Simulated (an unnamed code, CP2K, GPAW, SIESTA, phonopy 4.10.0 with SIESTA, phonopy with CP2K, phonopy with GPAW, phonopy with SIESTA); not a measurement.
# TiO2 (P-3m1): zone-centre modes from displaced atoms, part 2 of 4

Wanted: relaxed cell and Γ modes of TiO2 (P-3m1), from more than one program.

unnamed code; DFT LDA, scalar-relativistic, plane waves, PAW (first level; the others are named where they enter).

So far. Step 4 (Relaxing the cell and atoms): Little changed from the start: no atom moved by 0.005 Å and no cell edge by 0.1 %. Step 5 (Tight relaxation): Little changed from the start: no atom moved by 0.005 Å and no cell edge by 0.1 %.

## 6. Linear response in the unnamed code

Linear response needs no supercell and no finite shift, so it serves as the reference. The response to a field is asked too, for the Born charges and infrared strengths.

File input.yaml:

```yaml
crystal:
  lattice:
    - [2.9343845034, 0.0, 0.0]
    - [-1.4671922517, 2.5412515245, 0.0]
    - [0.0, 0.0, 28.308]
  atoms:
    - { symbol: Ti, position: [0.0, 0.0, 0.3532570298] }
    - { symbol: O, position: [0.3333333333, 0.6666666667, 0.386858328] }
    - { symbol: O, position: [0.6666666667, 0.3333333333, 0.3196557316] }
  periodic: [true, true, false]
kpoints:
  mp_grid: { grid: [9, 9, 1] }
hamiltonian:
  xc: lda
scf:
  occupations: { method: fixed }
output:
  eigenvalues: true
phonons:
  method: dfpt
  dielectric: true
```

The run is started by

```console
$ dft run input.yaml --threads 2 --pin off --max-ram 5120MiB --backend cpu --events-out ev --progress --plain --runs-dir out
```

Numbers of over 12 decimals in the logs are rounded to 6 here.

What it wrote:

```text
Warning: phonons.dielectric: true without phonons.rigid_motions: the static dielectric tensor ε⁰ will be withheld (ε∞, Z* and the rows of modes are given); for a crystal or a slab, whose only rigid motions are the translations, set phonons.rigid_motions: translations
Warning: crystal.symmetry: narrowed to the stabiliser of the run's FFT grids — unitary ops 12 → 6. A phonons.method: dfpt run fills in the rows of the dynamical matrix that it does not solve by its symmetry operations, which is exact only for operations that map its FFT grids onto themselves: filled in by any other, the frequencies could depend on the order in which like atoms are typed, or, by more than the grids' own error, on where the crystal sits among the grids' points. Excluded: 6 operations. The run can therefore solve more perturbations, solve them on more k-points, or both, and cost more. [rest of the remark cut]
[...]
Crystal: 3 atoms, lattice volume = 211.093 Å³
Basis set: ecut = 420 eV, 4067 PW (Γ), exchange–correlation on 40×40×384 points (8 copies of the dense FFT grid, shifted against one another)
Bands: 16, of which v1, the nominal top of the filled ones, is band 12 counted from 1 (11 counted from 0)
Symmetry: 12 space group operations
k-points: 25 of 81 (irreducible under 2 space group operations, time reversal used)
[...]
SCF iter   1: F=—  HF=-3564.687855 eV  |F-HF|=—  |Δ(HF+E_count)|=         —  Δρ=8.65e-3  dr2=1.53e-1  ethr=1.77e-3  ⟨swp⟩=6.9  Hψ=2605  notcnv=0  defer=43
[...]
SCF iter  10: F=-3564.657742 eV  HF=-3564.657742 eV  |F-HF|=3.14e-11  |Δ(HF+E_count)|=  2.27e-12  Δρ=4.93e-8  dr2=3.32e-12  ethr=1.00e-12  ⟨swp⟩=18.2  Hψ=3477  notcnv=0
SCF 1 converged in 10 iterations: F = -3564.657742 eV  dr2 = 3.32e-12
[...]
NSCF: frozen V_eff on 2 k-points
DFPT response loops at Γ: preconditioner auto → none (the input reference at scf.mixing.eps_inf says where Resta's filter doesn't serve); β = 0.50; Broyden in place of MSR1
── the response to a field inside a basis, on 10×10×1 k-points: an SCF that follows is theirs, and a resumed run solves both again ──
Bands: 13, of which v1, the nominal top of the filled ones, is band 12 counted from 1 (11 counted from 0)
k-points: 30 of 100 (irreducible under 2 space group operations, time reversal used)
[...]
Eigensolver: Dense (30 Hₖ)
SCF iter   1: F=—  HF=-3564.662085 eV  |F-HF|=—  |Δ(HF+E_count)|=         —  Δρ=2.36e-4  dr2=2.47e-5  ethr=1.00e-1
[...]
SCF iter   5: F=-3564.662075 eV  HF=-3564.662075 eV  |F-HF|=3.98e-10  |Δ(HF+E_count)|=   1.56e-8  Δρ=2.45e-6  dr2=3.40e-9  ethr=8.57e-10
SCF 1 converged in 5 iterations: F = -3564.662075 eV  dr2 = 3.40e-9
[...]
SCF converged after 10 iterations
Free energy (F): -3564.657742 eV
[...]
Internal energy: -3564.657742 eV  (E = F + TS)
E sigma→0 (E₀):  -3564.657742 eV
Fermi energy:    -8.674874 eV
[...]
--- Band table (eV; the first three rows and the last of 25) ---
  k-point 0: bands = [... 8 lower, -12.4649, -9.3893, -8.7797, -8.7797, -5.8246, -5.8246, -3.9407, -1.2673]
  k-point 1: bands = [... 8 lower, -12.3202, -9.4543, -9.0754, -9.0631, -5.6519, -5.5148, -3.9944, -1.7136]
  k-point 2: bands = [... 8 lower, -11.8516, -10.6060, -9.5572, -8.7055, -5.4381, -4.9847, -4.1746, -2.2447]
  k-point 24: bands = [... 8 lower, -11.2701, -10.4966, -10.4961, -8.9461, -5.1290, -4.6156, -4.6063, -1.9511]
--- Phonons (Γ-DFPT): 6 representative perturbations + reference, on 25 of 81 k-points (Σ response iterations 29) ---
  ASR residual: 5.226e-5 → 0.000e0 eV/Å²; symmetrization residual: 7.902e-6 eV/Å²
  The last average, over the group as it would stand without the narrowing to the FFT grids, took up to 5.923e-7 eV/Å² of the zone centre's force constants
  ASR residual per site (eV/Å²): 4.93e-5 5.10e-5 5.23e-5
  Γ frequencies (cm⁻¹): 0.00 0.00 0.00 200.09 200.09 514.62 514.62 603.79 646.99
  ε∞ (high-frequency dielectric tensor):
        1.988065     0.000000     0.000000
        0.000000     1.988065     0.000000
        0.000000     0.000000     1.105805
  α∞ (the layer's polarisability for a field applied outside it; Å, Gaussian; ε∞ is over the cell's 28.308 Å):
        2.225794     0.000000     0.000000
        0.000000     2.225794     0.000000
        0.000000     0.000000     0.238346
  ε⁰ (static dielectric tensor): not given — the deck does not say what the cell's rigid motions are, and on a molecule in a box or a wire the rigid rotations would enter the sum over the modes at Γ. For a crystal or a slab, whose only rigid motions are the translations, set phonons.rigid_motions: translations.
  Born effective charges Z* (e; rows j = field, columns β = displacement):
    site 0:
         6.99260    0.00000    0.00000
         0.00000    6.99260    0.00000
         0.00000    0.00000    0.69270
    site 1:
        -3.49630   -0.00000   -0.00000
        -0.00000   -3.49630   -0.00000
        -0.00000   -0.00000   -0.34635
    site 2:
        -3.49630   -0.00000   -0.00000
        -0.00000   -3.49630   -0.00000
        -0.00000   -0.00000   -0.34635
  Z* charge neutrality: 3.068e-3 e pre-enforcement
  solved inside a basis spanned on kpoints, on 10×10×1 k-points, its susceptibility summed on 14×14×1: ε∞ is read to err by 4.7e-3, Z* by 3.0e-2 e (field_mesh: kpoints solves on kpoints); Z* is corrected for what the basis lacks
  optical modes at Γ without the LO–TO term, one row a degenerate level:
      ω (cm⁻¹)  modes    IR ((D/Å)²/amu)
        200.09      2           117.6434
        514.62      2             0.0000
        603.79      1             0.0000
        646.99      1             0.5772
```

Run time: 57 s. Hardware: 2 threads of Arm Neoverse V1, shared host; peak memory 0.83 GiB; 1.8 min of CPU time.

Numbers from this step:

| Item | Value |
| --- | --- |
| sum-rule residual before enforcement | 5.23e-5 eV/Å² |
| miss of the charge sum rule | 0.003068 e |
| estimated error of the dielectric tensor | 0.004726 |
| estimated error of the Born charges | 0.02964 e |
| highest optical zone-centre mode (no LO-TO term) | 647.0 cm⁻¹ |
| lowest optical zone-centre mode | 200.1 cm⁻¹ |
| mean high-frequency dielectric constant | 1.694 |
| largest Born charge in size (third of the trace) | 4.893 e |

No LO-TO term; unit eigenvectors of the mass-weighted matrix. The modes at Γ (shares of kinetic energy by element, %):

| mode | frequency (cm⁻¹) | Ti % | O % |
| --- | --- | --- | --- |
| 1 | 0.0 | 60 | 40 |
| 2 | 0.0 | 60 | 40 |
| 3 | 0.0 | 60 | 40 |
| 4 | 200.1 | 40 | 60 |
| 5 | 200.1 | 40 | 60 |
| 6 | 514.6 | 0 | 100 |
| 7 | 514.6 | 0 | 100 |
| 8 | 603.8 | 0 | 100 |
| 9 | 647.0 | 40 | 60 |

Displacements in mode 4 (200.1 cm⁻¹), the largest set to 1:
```
Ti1 -0.02  0.67  0.00
O2   0.03 -1.00  0.00
O3   0.03 -1.00  0.00
```

Displacements in mode 8 (603.8 cm⁻¹), the largest set to 1:
```
Ti1  0.00  0.00  0.00
O2   0.00  0.00  1.00
O3   0.00  0.00 -1.00
```

Transverse modes. Lines of the infrared spectrum (strongest = 100):

| position (cm⁻¹) | label | IR intensity ((D/Å)²/amu), degenerate modes summed, relative |
| --- | --- | --- |
| 200 | Eu | 100 |
| 515 | Eg | 0.0 |
| 604 | A1g | 0.0 |
| 647 | A2u | 0.5 |

The lowest optical mode at Γ lies at 200 cm⁻¹.

## 7. Relaxing the atoms, SIESTA LDA DZP

The cell is kept, and the atoms are brought to rest at this level, so that the force constants belong to its own geometry. Strictly confined atomic orbitals (DZP) keep the basis small; forces then carry an error of the basis and a ripple from the real-space grid.

This step: DFT LDA, numerical atomic orbitals (DZP), PseudoDojo norm-conserving pseudopotentials converted to PSML (SIESTA 5.4.2).

File relax.py:

```python
import os
import numpy as np
from ase.io import read, write
from ase.units import Rydberg
from ase.calculators.siesta import Siesta
from ase.calculators.siesta.parameters import Species
from ase.constraints import FixSymmetry
from ase.optimize import BFGS

def calculator(label):
    return Siesta(label='siesta', directory=label, command='mpirun -n 2 siesta < PREFIX.fdf > PREFIX.out', xc='PW92', basis_set='DZP',
                  energy_shift=0.002 * Rydberg, mesh_cutoff=300 * Rydberg, spin='non-polarized', pseudo_path=os.path.abspath('pseudo'), symlink_pseudos=True,
                  species=[Species(symbol=e, basis_set='DZP', pseudopotential=e + '.psml') for e in ['Ti', 'O']],
                  fdf_arguments={'kgrid.MonkhorstPack': ['9 0 0 0.0', '0 9 0 0.0', '0 0 1 0.0'], 'SCF.DM.Tolerance': 1e-6, 'MaxSCFIterations': 200, 'SCF.MustConverge': True,
                                 'ElectronicTemperature': '0.01 eV', 'SCF.Mixer.Weight': 0.2, 'SCF.Mixer.History': 8, 'Diag.ParallelOverK': True})

atoms = read('POSCAR')
atoms.set_constraint(FixSymmetry(atoms, symprec=1e-3))
atoms.calc = calculator('relax')
opt = BFGS(atoms, trajectory='relax.traj')
if not opt.run(fmax=0.002, steps=80):
    raise RuntimeError('relaxation not converged')
print('cell', atoms.cell.cellpar().round(4), 'volume per atom', round(atoms.get_volume() / len(atoms), 4))
```

File POSCAR:

```
Ti O 
 1.0000000000000000
     2.9343845034417821   -0.0000000000288669   -0.0000000000000000
    -1.4671922516958920    2.5412515244664022    0.0000000000000000
    -0.0000000000000000    0.0000000000000000   28.3079999999999998
 Ti  O  
   1   2
Direct
 -0.0000000000000000  0.0000000000000000  0.3532570298000000
  0.3333333333333334  0.6666666666666667  0.3868583280483566
  0.6666666666666666  0.3333333333333334  0.3196557315516434
```

The run is started by

```console
$ python relax.py
```

What it wrote:

```text
[clock times left out]
Step          Energy          fmax
BFGS:    0    -2516.914027        0.442390
BFGS:    1    -2516.918727        0.301741
BFGS:    2    -2516.922816        0.000318
cell [  2.9344   2.9344  28.308   90.      90.     120.    ] volume per atom 70.3643
```

Step by step:

| step | energy less that of the first step (eV) | largest force (eV/Å) |
| --- | --- | --- |
| 1 | 0.0000 | 0.4424 |
| 2 | -0.0047 | 0.3017 |
| 3 | -0.0088 | 0.0003 |

The atoms that moved most (Å):

| atom | dx | dy | dz | length |
| --- | --- | --- | --- | --- |
| O3 | 0.000 | 0.000 | -0.020 | 0.020 |
| O2 | 0.000 | 0.000 | 0.020 | 0.020 |

Final coordinates:

```cif
data_structure
_symmetry_space_group_name_H-M 'P 1'
_symmetry_Int_Tables_number 1
_cell_length_a 2.9344
_cell_length_b 2.9344
_cell_length_c 28.3080
_cell_angle_alpha 90.000
_cell_angle_beta 90.000
_cell_angle_gamma 120.000
_cell_volume 211.09
loop_
_atom_site_label
_atom_site_type_symbol
_atom_site_fract_x
_atom_site_fract_y
_atom_site_fract_z
_atom_site_occupancy
Ti1 Ti 0.00000 0.00000 0.35326 1
O2 O 0.33333 0.66667 0.38756 1
O3 O 0.66667 0.33333 0.31895 1
```

The free energy falls by 2.9 meV an atom, and the optimiser's largest gradient ends at 3.2e-4 eV/Å.

## 8. Displaced cells, SIESTA LDA DZP

At the zone centre all cells move alike, so single atoms of the unit cell are moved, by 0.02 Å along the few directions that symmetry leaves unlike. In this tall cell the chosen directions point almost along c, so the in-plane shifts are only some thousandths of an Å and the in-plane and shear modes carry more noise.

File forces.py:

```python
import os
import numpy as np
from ase.io import read, write
from ase.units import Rydberg
from ase.calculators.siesta import Siesta
from ase.calculators.siesta.parameters import Species
from glob import glob

def calculator(label):
    return Siesta(label='siesta', directory=label, command='mpirun -n 2 siesta < PREFIX.fdf > PREFIX.out', xc='PW92', basis_set='DZP',
                  energy_shift=0.002 * Rydberg, mesh_cutoff=300 * Rydberg, spin='non-polarized', pseudo_path=os.path.abspath('pseudo'), symlink_pseudos=True,
                  species=[Species(symbol=e, basis_set='DZP', pseudopotential=e + '.psml') for e in ['Ti', 'O']],
                  fdf_arguments={'kgrid.MonkhorstPack': ['9 0 0 0.0', '0 9 0 0.0', '0 0 1 0.0'], 'SCF.DM.Tolerance': 1e-6, 'MaxSCFIterations': 200, 'SCF.MustConverge': True,
                                 'ElectronicTemperature': '0.01 eV', 'SCF.Mixer.Weight': 0.2, 'SCF.Mixer.History': 8, 'Diag.ParallelOverK': True})

forces = []
for name in sorted(glob('POSCAR-*')):
    atoms = read(name, format='vasp')
    atoms.calc = calculator(name.replace('POSCAR', 'disp'))
    forces.append(atoms.get_forces())
    print(name, 'energy', round(atoms.get_potential_energy(), 6), 'eV  largest force', round(float(abs(forces[-1]).max()), 5), 'eV/A', flush=True)
np.save('forces.npy', np.array(forces))
```

File POSCAR:

```
Ti O 
 1.0000000000000000
     2.9343844876035412    0.0000000000000000    0.0000000000000000
    -1.4671922688017704    2.5412514963018937    0.0000000000000000
     0.0000000000000000    0.0000000000000000   28.3079999999999998
 Ti  O  
   1   2
Direct
  0.0000000000000000  0.0000000000000000  0.3532570000000001
  0.3333333333333334  0.6666666666666666  0.3875605000000001
  0.6666666666666667  0.3333333333333333  0.3189535000000001
```

File displace.py:

```python
import phonopy
from phonopy.interface.calculator import read_crystal_structure, write_supercells_with_displacements

cell, info = read_crystal_structure('POSCAR', interface_mode='vasp')
ph = phonopy.Phonopy(cell, supercell_matrix=[1, 1, 1], primitive_matrix='P')
ph.generate_displacements(distance=0.02)
write_supercells_with_displacements('vasp', ph.supercell, ph.supercells_with_displacements)
ph.save('phonopy_disp.yaml')
print(len(ph.supercells_with_displacements), 'displaced supercells of', len(ph.supercell), 'atoms')
```

The run is started by

```console
$ python displace.py
$ python forces.py
```

What it wrote:

```text
POSCAR-001 energy -2516.916929 eV  largest force 0.58881 eV/A
POSCAR-002 energy -2516.919174 eV  largest force 0.363 eV/A
POSCAR-003 energy -2516.919121 eV  largest force 0.36812 eV/A
```

The largest force components lie between 0.36 and 0.59 eV/Å.

## 9. From forces to phonons, SIESTA LDA DZP

Forces over shifts give the constants, symmetry fills in the rest, and the drift of the forces is removed so that the acoustic modes vanish at Γ.

File phonons.py:

```python
import numpy as np
import phonopy

ph = phonopy.load('phonopy_disp.yaml', produce_fc=False, is_nac=False)
f = np.load('forces.npy')
ph.forces = f - f.mean(axis=1, keepdims=True)
ph.produce_force_constants()
ph.symmetrize_force_constants()
ph.run_qpoints([[0, 0, 0]])
print('THz', np.round(ph.qpoints.frequencies[0], 3))
ph.set_irreps([0, 0, 0], degeneracy_tolerance=0.05)
ph.show_irreps()
```

The run is started by

```console
$ python phonons.py
```

What it wrote:

```text
THz [-0.    -0.     0.     4.816  4.816 15.251 15.251 18.316 19.428]

-------------------------------
  Irreducible representations
-------------------------------
q-point: [0. 0. 0.]
Point group: -3m
Point group at q-point: -3m

Original rotation matrices:

     1         2         3         4         5         6
 --------  --------  --------  --------  --------  --------
  1  0  0  -1  0  0   0 -1  0   0  1  0  -1  1  0   1 -1  0
  0  1  0   0 -1  0   1 -1  0  -1  1  0  -1  0  0   1  0  0
  0  0  1   0  0 -1   0  0  1   0  0 -1   0  0  1   0  0 -1

     7         8         9        10        11        12
 --------  --------  --------  --------  --------  --------
  0  1  0   0 -1  0   1 -1  0  -1  1  0  -1  0  0   1  0  0
  1  0  0  -1  0  0   0 -1  0   0  1  0  -1  1  0   1 -1  0
  0  0 -1   0  0  1   0  0 -1   0  0  1   0  0 -1   0  0  1

Transformation matrix:

 1.000  0.000  0.000
 0.000  1.000  0.000
 0.000  0.000  1.000

Rotation matrices after transformation matrix:

     E         i        C3        S6        C3        S6
 --------  --------  --------  --------  --------  --------
  1  0  0  -1  0  0   0 -1  0   0  1  0  -1  1  0   1 -1  0
  0  1  0   0 -1  0   1 -1  0  -1  1  0  -1  0  0   1  0  0
  0  0  1   0  0 -1   0  0  1   0  0 -1   0  0  1   0  0 -1

    C2'       sgd       C2'       sgd       C2'       sgd
 --------  --------  --------  --------  --------  --------
  0  1  0   0 -1  0   1 -1  0  -1  1  0  -1  0  0   1  0  0
  1  0  0  -1  0  0   0 -1  0   0  1  0  -1  1  0   1 -1  0
  0  0 -1   0  0  1   0  0 -1   0  0  1   0  0 -1   0  0  1

Character table:

  1 (  -0.000): Not found. Try adjusting tolerance value in IRREPS.
    ( 3,   0.0) ( 3, 180.0) ( 0,   0.0) ( 0,   0.0) ( 0,   0.0) ( 0,   0.0)
    ( 1, 180.0) ( 1,   0.0) ( 1, 180.0) ( 1,   0.0) ( 1, 180.0) ( 1,   0.0)

  4 (   4.816): Eu
    ( 2,   0.0) ( 2, 180.0) ( 1, 180.0) ( 1,   0.0) ( 1, 180.0) ( 1,   0.0)
    ( 0,   0.0) ( 0,   0.0) ( 0,   0.0) ( 0,   0.0) ( 0,   0.0) ( 0,   0.0)

  6 (  15.251): Eg
    ( 2,   0.0) ( 2,   0.0) ( 1, 180.0) ( 1, 180.0) ( 1, 180.0) ( 1, 180.0)
    ( 0,   0.0) ( 0,   0.0) ( 0,   0.0) ( 0,   0.0) ( 0,   0.0) ( 0,   0.0)

  8 (  18.316): A1g
    ( 1,   0.0) ( 1,   0.0) ( 1,   0.0) ( 1,   0.0) ( 1,   0.0) ( 1,   0.0)
    ( 1,   0.0) ( 1,   0.0) ( 1,   0.0) ( 1,   0.0) ( 1,   0.0) ( 1,   0.0)

  9 (  19.428): A2u
    ( 1,   0.0) ( 1, 180.0) ( 1,   0.0) ( 1, 180.0) ( 1,   0.0) ( 1, 180.0)
    ( 1, 180.0) ( 1,   0.0) ( 1, 180.0) ( 1,   0.0) ( 1, 180.0) ( 1,   0.0)
```

Numbers from this step:

```yaml
highest_optical_zone_centre_mode_no_lo_to_term: 648.0 cm⁻¹
lowest_optical_zone_centre_mode: 160.6 cm⁻¹
```

No LO-TO term; unit eigenvectors of the mass-weighted matrix. Modes at Γ, with each element's share of the kinetic energy:

| mode | frequency (cm⁻¹) | Ti % | O % |
| --- | --- | --- | --- |
| 1 | 0.0 | 60 | 40 |
| 2 | 0.0 | 60 | 40 |
| 3 | 0.0 | 60 | 40 |
| 4 | 160.6 | 40 | 60 |
| 5 | 160.6 | 40 | 60 |
| 6 | 508.7 | 0 | 100 |
| 7 | 508.7 | 0 | 100 |
| 8 | 611.0 | 0 | 100 |
| 9 | 648.0 | 40 | 60 |

Displacements in mode 5 (160.6 cm⁻¹), the largest set to 1:
```
Ti1  0.02  0.67  0.00
O2  -0.02 -1.00  0.00
O3  -0.02 -1.00  0.00
```

Displacements in mode 9 (648.0 cm⁻¹), the largest set to 1:
```
Ti1  0.00  0.00  0.67
O2   0.00  0.00 -1.00
O3   0.00  0.00 -1.00
```

The highest optical mode goes from 647.0 cm⁻¹ in the first level to 648.0 cm⁻¹ in the same cell.

## 10. The two compared: unnamed-code LDA and SIESTA LDA DZP

Modes are matched by rank at each shared wavevector, so modes of unlike symmetry can be paired where their order differs.

The SIESTA run has an energy shift of 0.002 Ry.

Numbers from this step:

- root-mean-square difference: 23.22 cm⁻¹
- largest difference: 39.46 cm⁻¹

Mode numbers are those of the first run; the acoustic modes at Γ are left out. Frequencies side by side, by row:

| q (reciprocal lattice) | mode | unnamed-code LDA (cm⁻¹) | SIESTA LDA DZP (cm⁻¹) |
| --- | --- | --- | --- |
| 0 0 0 | 4 | 200.1 | 160.6 |
| 0 0 0 | 5 | 200.1 | 160.6 |
| 0 0 0 | 6 | 514.6 | 508.7 |
| 0 0 0 | 7 | 514.6 | 508.7 |
| 0 0 0 | 8 | 603.8 | 611 |
| 0 0 0 | 9 | 647 | 648 |

The largest difference on the solved modes is 39.5 cm⁻¹, 6.1 % of the first level's highest frequency, between 200 and 161 cm⁻¹ as paired by rank.

(Part 2 of 4 ends here.)

[Host names and launcher messages were left out of these logs when they were recorded.]

[Logs are printed without paths, hosts, clocks, repeated set-up lines and the standing remarks that a program may print on its own settings, such as how far it seeks lower states.]

[Hosts, paths, dates, database ids (printed as entryN), source tags and the programs' standing remarks are cut or masked in the printed files.]
